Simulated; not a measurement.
# The stack of 1T-SnS2 under 1T-ZrS2, upper layer turned by 180° under a gate

Wanted: Fermi level and gate voltage of the stack of 1T-SnS2 under 1T-ZrS2, upper layer turned by 180° as it is charged.

Main program and level: unnamed code; plane-wave DFT, PBE-D3(BJ), built-in PAW.

## Step 1: The starting structure

The cell holds 6 atoms: 4 S, 1 Sn and 1 Zr. Cell: a = 3.690 Å, b = 3.690 Å, c = 25.966 Å, α = 90.0°, β = 90.0°, γ = 120.0°. Regions: layer 1: 1T-SnS2, 3 atoms (2 S and 1 Sn); layer 2: 1T-ZrS2, 3 atoms (2 S and 1 Zr). Vacuum lies along c.

## Step 2: Relaxation

The starting cell is a guess, so the in-plane lattice and the atoms are relaxed first, with the slab cut off from its images along the normal. The program lengthens the vector along the normal by itself, so c and the volume that it reports differ from the typed ones.

The input, input.yaml:

```yaml
crystal:
  lattice:
    - [3.69, 0.0, 0.0]
    - [-1.845, 3.19563374, 0.0]
    - [0.0, 0.0, 25.9659709728]
  atoms:
    - { symbol: S, position: [0.6666666667, 0.3333333333, 0.3466074891] }
    - { symbol: Sn, position: [0.0, 0.0, 0.3815602903] }
    - { symbol: S, position: [0.3333333333, 0.6666666667, 0.4165130915] }
    - { symbol: S, position: [0.6666666667, 0.3333333333, 0.5320489211] }
    - { symbol: Zr, position: [0.3333333333, 0.6666666667, 0.592720716] }
    - { symbol: S, position: [0.0, 0.0, 0.6533925109] }
  periodic: [true, true, false]
kpoints:
  mp_grid: { grid: [12, 12, 1] }
hamiltonian:
  xc: pbe
  dispersion: d3bj
scf:
  occupations: { method: fermi_dirac, width: 0.05 }
  convergence: { dr2_threshold: 1.0e-09 }
relax:
  f_tol: 0.004
  max_steps: 90
  cell: {}
output:
  write_potential: true
  write_density: true
  volumetric_format: npy
```

Command:

```bash
dft run input.yaml --threads 4 --pin off --max-ram 6144MiB --backend cpu --events-out ev --progress --plain --runs-dir out
```

Numbers of over 12 decimals in the logs are rounded to 6 here.

Log:

```text
Warning: crystal.periodic: the lattice vector that does not repeat stood 0.000° off the slab's normal, 25.966 Å along it as the deck builds it. The run solves the slab on a vector along the normal, 39.732 Å long, with every atom where it was (on the deck's vector they left 18.00 Å outside them, and the widest stretch free of ions among them is 3.00 Å). A fractional position that the run reports is one of the run's ce [...]
Warning: relax.cell: scf.convergence.dr2_threshold = 1e-9 eV is looser than the 1.8588736154e-10 eV advised for a relaxation that steers and ends on the stress (1e-10 eV for each atom of the cell: 6, times the square of relax.cell.stress_2d_tol = 0.05 N/m over 18.0 Å (the atoms' height at the walk's start and 5 Å past either face), 2.783e-2 GPa, over a crystal's default 0.05). What an SCF threshold leaves in a stress goes as its square root, and in the free energy as the threshold itself, and one threshold admits the most on a small cell: [figures from the program's tests cut] Set scf.convergence.dr2_threshold to 1.8588736154e-10 eV or tighter. [rest of the remark cut]
crystal.periodic: the lattice vector that does not repeat stood 0.000° off the slab's normal, 25.966 Å along it as the deck builds it. The run solves the slab on a vector along the normal, 39.732 Å long, with every atom where it was (on the deck's vector they left 18.00 Å outside them, and the widest stretch free of ions among them is 3.00 Å). A fractional position that the run reports is one of the run's cell, which [...]
Engine: dft, x86_64-unknown-linux-gnu
Pseudopotentials: kind: paw
Pseudopotential: S, paw, valence charge 6, recommended cutoff 420 eV (normal), S.paw
Pseudopotential: Sn, paw, valence charge 14, recommended cutoff 420 eV (normal), Sn.paw
Pseudopotential: Zr, paw, valence charge 12, recommended cutoff 420 eV (normal), Zr.paw
Functional definition: PBE
  parameter kappa = 0.804
  parameter beta = 0.066725
  exchange = pbe_x(kappa = kappa, mu = beta*pi^2/3)
  correlation = pbe_c(beta = beta)
Crystal: 6 atoms, lattice volume = 468.515 Å³
Basis set: ecut = 420 eV, 9157 PW (Γ), exchange–correlation on 50×50×540 points (8 copies of the dense FFT grid, shifted against one another)
Bands: 31, of which v1, the nominal top of the filled ones, is band 25 counted from 1 (24 counted from 0)
Symmetry: 6 space group operations
Space group: P3m1 (ITA 156), of the structure as read, at distance tolerance 7.8e-5 Å
k-points: 19 of 144 (time reversal used)
Non-local potential: S, projectors of the file, l = 0: 2, l = 1: 2, l = 2: 2
Non-local potential: Sn, projectors of the file, l = 0: 2, l = 1: 2, l = 2: 2, l = 3: 2
Non-local potential: Zr, projectors of the file, l = 0: 3, l = 1: 2, l = 2: 2, l = 3: 2
PAW form: soft (Blöchl's): semilocal exchange-correlation on the pseudo side does not see the compensation charge
PAW one-centre angular grid: S, 110 points (default); XC on 64 Gauss nodes
PAW one-centre angular grid: Sn, 590 points (default); XC on 64 Gauss nodes
PAW one-centre angular grid: Zr, 590 points (default); XC on 64 Gauss nodes
Initial density: superposition of atomic densities (neutral atoms: chi_scale 0, normalization atom), corrected by the library's trained network
Initial wavefunctions: pseudopotential atomic-orbital guess
Functional: x = pbe(κ = 0.804, μ = 0.219515), c = pbe(β = 0.066725)
SCF iter   1: F=—  HF=-13819.976508 eV  |F-HF|=—  |Δ(HF+E_count)|=         —  Δρ=1.99e-3  dr2=8.36e-2  ethr=1.77e-3  ⟨swp⟩=17.9  Hψ=5176  notcnv=0
preconditioner: auto → Resta (q_TF=auto, 1.879 Å⁻¹)  ε∞=2.3  [insulator: Δε(μ)=0.813 eV  Ē_g=8.475 eV  σ=0.050 eV  W_gap=1.00  n_scr=22 (ndim 8)  ℏωp=9.7 eV  f_vac=0.707  D(μ)=0.00/eV (n_scr^D=0)  ε∞_Penn≈2.3  vacuum switching on, ρ_ref=5.2e-3 e/Å³]
SCF iter   2: F=—  HF=-13819.956893 eV  |F-HF|=—  |Δ(HF+E_count)|=   1.96e-2  Δρ=1.17e-3  dr2=2.85e-2  ethr=1.67e-4  ⟨swp⟩=3.2  Hψ=1349  notcnv=0  defer=21
SCF iter   3: F=—  HF=-13819.955360 eV  |F-HF|=—  |Δ(HF+E_count)|=   1.53e-3  Δρ=7.45e-4  dr2=2.23e-2  ethr=5.70e-5  ⟨swp⟩=3.4  Hψ=1130  notcnv=0  defer=21
SCF iter   4: F=—  HF=-13819.953364 eV  |F-HF|=—  |Δ(HF+E_count)|=   2.00e-3  Δρ=3.12e-4  dr2=1.29e-3  ethr=4.46e-5  ⟨swp⟩=2.6  Hψ=885  notcnv=0  defer=21
SCF iter   5: F=—  HF=-13819.953463 eV  |F-HF|=—  |Δ(HF+E_count)|=   9.85e-5  Δρ=1.64e-4  dr2=2.56e-4  ethr=2.58e-6  ⟨swp⟩=2.8  Hψ=1213  notcnv=0  defer=17
SCF iter   6: F=—  HF=-13819.953513 eV  |F-HF|=—  |Δ(HF+E_count)|=   5.05e-5  Δρ=5.54e-5  dr2=1.65e-5  ethr=5.12e-7  ⟨swp⟩=3.4  Hψ=1132  notcnv=0  defer=17
SCF iter   7: F=—  HF=-13819.953517 eV  |F-HF|=—  |Δ(HF+E_count)|=   3.56e-6  Δρ=2.61e-5  dr2=5.05e-6  ethr=3.30e-8  ⟨swp⟩=3.2  Hψ=1248  notcnv=0  defer=17
SCF iter   8: F=—  HF=-13819.953518 eV  |F-HF|=—  |Δ(HF+E_count)|=   5.60e-7  Δρ=6.39e-6  dr2=5.84e-7  ethr=1.01e-8  ⟨swp⟩=3.0  Hψ=1083  notcnv=0  defer=17
SCF iter   9: F=—  HF=-13819.953554 eV  |F-HF|=—  |Δ(HF+E_count)|=   3.60e-5  Δρ=2.02e-6  dr2=3.33e-8  ethr=1.17e-9  ⟨swp⟩=3.2  Hψ=1189  notcnv=0  defer=17
SCF iter  10: F=—  HF=-13819.953554 eV  |F-HF|=—  |Δ(HF+E_count)|=   1.39e-8  Δρ=6.79e-7  dr2=1.86e-9  ethr=6.67e-11  ⟨swp⟩=3.3  Hψ=1300  notcnv=0  defer=17
SCF iter  11: F=-13819.953554 eV  HF=-13819.953554 eV  |F-HF|=2.11e-10  |Δ(HF+E_count)|=   3.87e-9  Δρ=1.58e-7  dr2=1.13e-10  ethr=2.00e-12  ⟨swp⟩=12.8  Hψ=5127  notcnv=0
SCF 1 converged in 11 iterations: F = -13819.953554 eV  dr2 = 1.13e-10
  greatest PAW one-centre occupation: 0.995 electrons in one spin orbital (limit 2), on the Zr atom at site 4 (counted from 0), in its partial waves of l = 0
relax step   1: F+E_penalty+E_count = -13819.95355358 eV  Δ(F+E_penalty+E_count) = +0.000e0 eV  max|allowed force component| = 6.266e0 eV/Å  Δτ_max = 0.0000 Å  P = +21.532 N/m  Ω = 468.515 Å³  fix = [c, alpha, beta]  reactions: c +0.000 N/m  (11 SCF iters, accepted)
Crystal: 6 atoms, lattice volume = 475.902 Å³
Basis set: ecut = 420 eV, 9337 PW (Γ), exchange–correlation on 50×50×540 points (8 copies of the dense FFT grid, shifted against one another)
Initial density: handed on by an earlier stage of this run
Initial wavefunctions: those handed on with the density
iter 1 solved again at ethr=3.98e-4 eV; its pass at ethr=3.10e-3 eV (dr2=1.99e-1 eV) is discarded
SCF iter   1: F=—  HF=-13822.296406 eV  |F-HF|=—  |Δ(HF+E_count)|=         —  Δρ=4.85e-3  dr2=1.96e-1  ethr=3.98e-4  ⟨swp⟩=2.0  Hψ=4913  notcnv=0
[...]
SCF iter   8: F=—  HF=-13823.396512 eV  |F-HF|=—  |Δ(HF+E_count)|=   2.44e-6  Δρ=9.06e-6  dr2=6.52e-7  ethr=1.14e-8  ⟨swp⟩=2.7  Hψ=868  notcnv=0  defer=12
SCF iter   9: F=—  HF=-13823.396551 eV  |F-HF|=—  |Δ(HF+E_count)|=   3.84e-5  Δρ=2.35e-6  dr2=4.06e-8  ethr=1.30e-9  ⟨swp⟩=2.9  Hψ=1085  notcnv=0  defer=8
SCF iter  10: F=—  HF=-13823.396551 eV  |F-HF|=—  |Δ(HF+E_count)|=   2.42e-8  Δρ=8.35e-7  dr2=3.88e-9  ethr=8.12e-11  ⟨swp⟩=3.0  Hψ=1173  notcnv=0  defer=8
SCF iter  11: F=-13823.396551 eV  HF=-13823.396551 eV  |F-HF|=2.26e-10  |Δ(HF+E_count)|=   3.24e-9  Δρ=2.49e-7  dr2=5.01e-10  ethr=2.00e-12  ⟨swp⟩=12.7  Hψ=5066  notcnv=0
SCF 3 converged in 11 iterations: F = -13823.396551 eV  dr2 = 5.01e-10
relax step   3: F+E_penalty+E_count = -13823.39655089 eV  Δ(F+E_penalty+E_count) = -1.145e0 eV  max|allowed force component| = 1.874e0 eV/Å  Δτ_max = 0.1947 Å  P = +1.027 N/m  Ω = 473.610 Å³  energy of the carried Pulay correction = -5.185e-4 eV  fix = [c, alpha, beta]  reactions: c +0.000 N/m  (11 SCF iters, accepted)
[...]
relax step   4: F+E_penalty+E_count = -13823.74024799 eV  Δ(F+E_penalty+E_count) = -3.437e-1 eV  max|allowed force component| = 2.084e-1 eV/Å  Δτ_max = 0.1942 Å  P = -0.080 N/m  Ω = 463.866 Å³  energy of the carried Pulay correction = +4.780e-4 eV  fix = [c, alpha, beta]  reactions: c -0.000 N/m  (12 SCF iters, accepted)
[...]
relax step   5: F+E_penalty+E_count = -13823.77033405 eV  Δ(F+E_penalty+E_count) = -3.009e-2 eV  max|allowed force component| = 1.240e-1 eV/Å  Δτ_max = 0.1902 Å  P = -0.322 N/m  Ω = 462.794 Å³  energy of the carried Pulay correction = +5.890e-4 eV  fix = [c, alpha, beta]  reactions: c -0.000 N/m  (13 SCF iters, accepted)
[...]
relax step   6: F+E_penalty+E_count = -13823.77299612 eV  Δ(F+E_penalty+E_count) = -2.662e-3 eV  max|allowed force component| = 4.315e-2 eV/Å  Δτ_max = 0.0189 Å  P = -0.107 N/m  Ω = 459.767 Å³  energy of the carried Pulay correction = +9.035e-4 eV  fix = [c, alpha, beta]  reactions: c -0.000 N/m  (9 SCF iters, accepted)
[...]
relax step   7: F+E_penalty+E_count = -13823.77313440 eV  Δ(F+E_penalty+E_count) = -1.383e-4 eV  max|allowed force component| = 8.178e-3 eV/Å  Δτ_max = 0.0068 Å  P = -0.057 N/m  Ω = 459.975 Å³  energy of the carried Pulay correction = +8.818e-4 eV  fix = [c, alpha, beta]  reactions: c -0.000 N/m  (9 SCF iters, accepted)
[...]
relax step   8: F+E_penalty+E_count = -13823.77316249 eV  Δ(F+E_penalty+E_count) = -2.809e-5 eV  max|allowed force component| = 4.753e-4 eV/Å  Δτ_max = 0.0010 Å  P = -0.003 N/m  Ω = 459.810 Å³  energy of the carried Pulay correction = +8.990e-4 eV  fix = [c, alpha, beta]  reactions: c -0.000 N/m  (7 SCF iters, accepted)
Initial wavefunctions: pseudopotential atomic-orbital guess (no wavefunctions were taken with the density)
iter 1 solved again at ethr=1.03e-7 eV; its pass at ethr=3.10e-3 eV (dr2=5.15e-5 eV) is discarded
SCF iter   1: F=—  HF=-13823.772569 eV  |F-HF|=—  |Δ(HF+E_count)|=         —  Δρ=9.60e-6  dr2=5.43e-8  ethr=1.03e-7  ⟨swp⟩=6.4  Hψ=7360  notcnv=0
preconditioner: auto → Resta (q_TF=auto, 1.885 Å⁻¹)  ε∞=2.4  [insulator: Δε(μ)=1.062 eV  Ē_g=8.145 eV  σ=0.050 eV  W_gap=1.00  n_scr=22 (ndim 8)  ℏωp=9.8 eV  f_vac=0.688  D(μ)=0.00/eV (n_scr^D=0)  ε∞_Penn≈2.4  vacuum switching on, ρ_ref=4.8e-3 e/Å³]
SCF iter   2: F=—  HF=-13823.772714 eV  |F-HF|=—  |Δ(HF+E_count)|=   1.45e-4  Δρ=4.76e-6  dr2=1.62e-8  ethr=1.09e-10  ⟨swp⟩=4.7  Hψ=1873  notcnv=0
SCF iter   3: F=—  HF=-13823.772714 eV  |F-HF|=—  |Δ(HF+E_count)|=   4.56e-8  Δρ=1.24e-6  dr2=1.43e-8  ethr=3.24e-11  ⟨swp⟩=2.8  Hψ=1219  notcnv=0
SCF iter   4: F=—  HF=-13823.772714 eV  |F-HF|=—  |Δ(HF+E_count)|=   1.02e-9  Δρ=5.69e-7  dr2=5.31e-9  ethr=2.85e-11  ⟨swp⟩=2.9  Hψ=951  notcnv=0
SCF iter   5: F=-13823.772714 eV  HF=-13823.772714 eV  |F-HF|=1.46e-10  |Δ(HF+E_count)|=  4.73e-11  Δρ=2.00e-7  dr2=1.91e-10  ethr=2.00e-12  ⟨swp⟩=14.9  Hψ=5280  notcnv=0
SCF 9 converged in 5 iterations: F = -13823.772714 eV  dr2 = 1.91e-10
relax step   9: F+E_penalty+E_count = -13823.77271408 eV  Δ(F+E_penalty+E_count) = +4.484e-4 eV  max|allowed force component| = 3.882e-4 eV/Å  Δτ_max = 0.0000 Å  P = -0.037 N/m  Ω = 459.810 Å³  fix = [c, alpha, beta]  reactions: c -0.000 N/m  stress off target by 3.71e-2 N/m on what of the cell is left free  SCF on the basis re-selected at this cell (its energy is not comparable with the rows above)  (5 SCF iters)
basis re-selected at this cell: Δ(F+E_penalty+E_count) = +4.484e-4 eV, ΔP = -0.034 N/m vs the last step (what re-selecting the basis moved, of the pressure what is left beyond the Pulay correction that the steps carried, after the strain that the cell walked since its last selection, with what the two solves' SCF thresholds leave and, on support functions, any second-order correction that the steps lacked; it is no m [...]
SCF converged after 5 iterations
Free energy (F): -13823.772714 eV
Harris-Foulkes:  -13823.772714 eV  (|F-HF|=1.46e-10)
Internal energy: -13823.772713 eV  (E = F + TS)
E sigma→0 (E₀):  -13823.772713 eV
Entropy (-TS):   -0.000001 eV (-0.000 meV/atom)
Fermi energy:    -5.939032 eV
--- Per-component energies (eV) ---
  E_band       = -944.795842
  E_kinetic    = 947.246919
  E_local      = -125925.246110  (includes V_loc(G=0)·N_el)
  E_nonlocal   = 161.613671
  E_hartree    = 62485.705598
  E_xc         = -931.525299
  E_vxc        = -635.620549  (∫ρ·V_xc dr)
  E_paw        = -9497.111808  (= ΣΔE_a)
  E_vpaw       = -464.202696  (= ΣTr[D̂ρ^β])
  E_aug_tail   = 0.000030  (compensation charges beyond the density's cutoff)
  E_ewald      = 58937.258145
  E_disp       = -1.713859  (pairwise vdW)
  E_smearing   = -0.000001  (= −TS)
  E_closure    = -0.000000  (closes the sum)
  Σ components = -13823.772714   (vs F -13823.772714, Δ=0.00e0)
--- Forces (eV/Å), atoms counted from 1 ---
  atom   1  S      0.00000000    -0.00000000    -0.00022584
  atom   2  Sn     0.00000000     0.00000000     0.00012521
  atom   3  S      0.00000000     0.00000000     0.00020495
  atom   4  S      0.00000000    -0.00000000     0.00036489
  atom   5  Zr     0.00000000    -0.00000000    -0.00007827
  atom   6  S      0.00000000     0.00000000    -0.00038766
  max |Σ_I F_I| component: 3.28e-6 eV/Å
--- 2D stress c σ (N/m, compression-positive) ---
       -0.037140       0.000000      -0.000000
        0.000000      -0.037140      -0.000000
       -0.000000      -0.000000      -0.000000
  P = ½ c Tr σ = -0.0371 N/m
--- Band table (eV; the first three rows and the last of 19) ---
  k-point 0: bands = [... 21 lower, -6.8394, -6.8394, -6.4545, -6.4545, -4.7586, -4.7586, -4.2372, -3.7439, ... 2 higher]
  k-point 1: bands = [... 21 lower, -6.9295, -6.7845, -6.7838, -6.6466, -4.6906, -4.5102, -3.9848, -3.6342, ... 2 higher]
  k-point 2: bands = [... 21 lower, -7.5137, -7.0357, -6.7466, -6.6855, -4.7499, -4.0249, -3.7817, -3.4397, ... 2 higher]
  k-point 18: bands = [... 21 lower, -8.2645, -8.1291, -7.3359, -7.3097, -4.1359, -4.0135, -3.2838, -3.2527, ... 2 higher]
  the weakly bound empty levels are not read free of the cell's end (no_gap_told)
--- Relaxed structure (8 steps of the walk, 8 accepted, 1 SCFs on fresh bases) ---
  F+E_penalty+E_count = -13823.77271408 eV   max|allowed force component| = 3.882e-4 eV/Å   (the final SCF, on the basis selected at the relaxed cell)
  cell:  # Å, volume = 459.8098 Å³
    - [3.655560, -1.2745474430259222e-18, 0]
    - [-1.827780, 3.165808, 0]
    - [0, 0, 39.731942]
  atoms:
    - { symbol: S, position: [0.666667, 0.333333, 0.206940] }
    - { symbol: Sn, position: [-1.9918265195490963e-18, 0, 0.244362] }
    - { symbol: S, position: [0.333333, 0.666667, 0.281711] }
    - { symbol: S, position: [0.666667, 0.333333, 0.355820] }
    - { symbol: Zr, position: [0.333333, 0.666667, 0.392363] }
    - { symbol: S, position: [7.795884707597977e-19, 0, 0.428967] }
```

It took 50 s on 4 threads of Intel Xeon 6975P-C (Granite Rapids), shared host; peak memory 0.91 GiB.

Relaxation path:

```csv
step,energy less that of the first step (eV),largest force component (eV/Å),volume (Å³)
1,0.0000,6.2664,468.51
2,-2.2982,3.9097,475.90
3,-3.4430,1.8741,473.61
4,-3.7867,0.2084,463.87
5,-3.8168,0.1240,462.79
6,-3.8194,0.0431,459.77
7,-3.8196,0.0082,459.97
8,-3.8196,0.0005,459.81
9*,-3.8192,0.0004,459.81
```

Relaxation steps marked * repeat the geometry before them on a plane-wave basis chosen anew for their cell, so energy and pressure can jump there.

The run keeps the 6 symmetry operations that it works with, so distortions that break them were not tested.

```csv
cell as run,before,after,change
a (Å),3.690,3.656,-0.9 %
b (Å),3.690,3.656,-0.9 %
```

The atoms that moved most (Å, along periodic axes as changes of fractional coordinates times the final cell, across vacuum about the mean position):

```csv
atom,dx,dy,dz,length
S1,0.000,0.000,-0.778,0.778
S3,0.000,0.000,0.378,0.378
S4,0.000,0.000,0.322,0.322
Zr5,0.000,0.000,0.199,0.199
Sn2,0.000,0.000,-0.199,0.199
S6,0.000,0.000,0.078,0.078
```

The relaxed structure:

```cif
data_structure
_symmetry_space_group_name_H-M 'P 1'
_symmetry_Int_Tables_number 1
_cell_length_a 3.6556
_cell_length_b 3.6556
_cell_length_c 39.7319
_cell_angle_alpha 90.000
_cell_angle_beta 90.000
_cell_angle_gamma 120.000
_cell_volume 459.81
loop_
_atom_site_label
_atom_site_type_symbol
_atom_site_fract_x
_atom_site_fract_y
_atom_site_fract_z
_atom_site_occupancy
S1 S 0.66667 0.33333 0.20694 1
Sn2 Sn 0.00000 0.00000 0.24436 1
S3 S 0.33333 0.66667 0.28171 1
S4 S 0.66667 0.33333 0.35582 1
Zr5 Zr 0.33333 0.66667 0.39236 1
S6 S 0.00000 0.00000 0.42897 1
```

The lattice constant a goes from 3.690 to 3.656 Å.

(Continued in part 2 of 3.)

[Logs are printed without paths, hosts, clocks, repeated set-up lines and the standing remarks that a program may print on its own settings, such as how far it seeks lower states.]

[Hosts, paths, dates, database ids (printed as entryN), source tags and the programs' standing remarks are cut or masked in the printed files.]

[Maps of the electrostatic potential energy from the program leave out the sawtooth potential of an applied field or a dipole correction, so their vacuum need not be flat; planar profiles and work functions include it.]
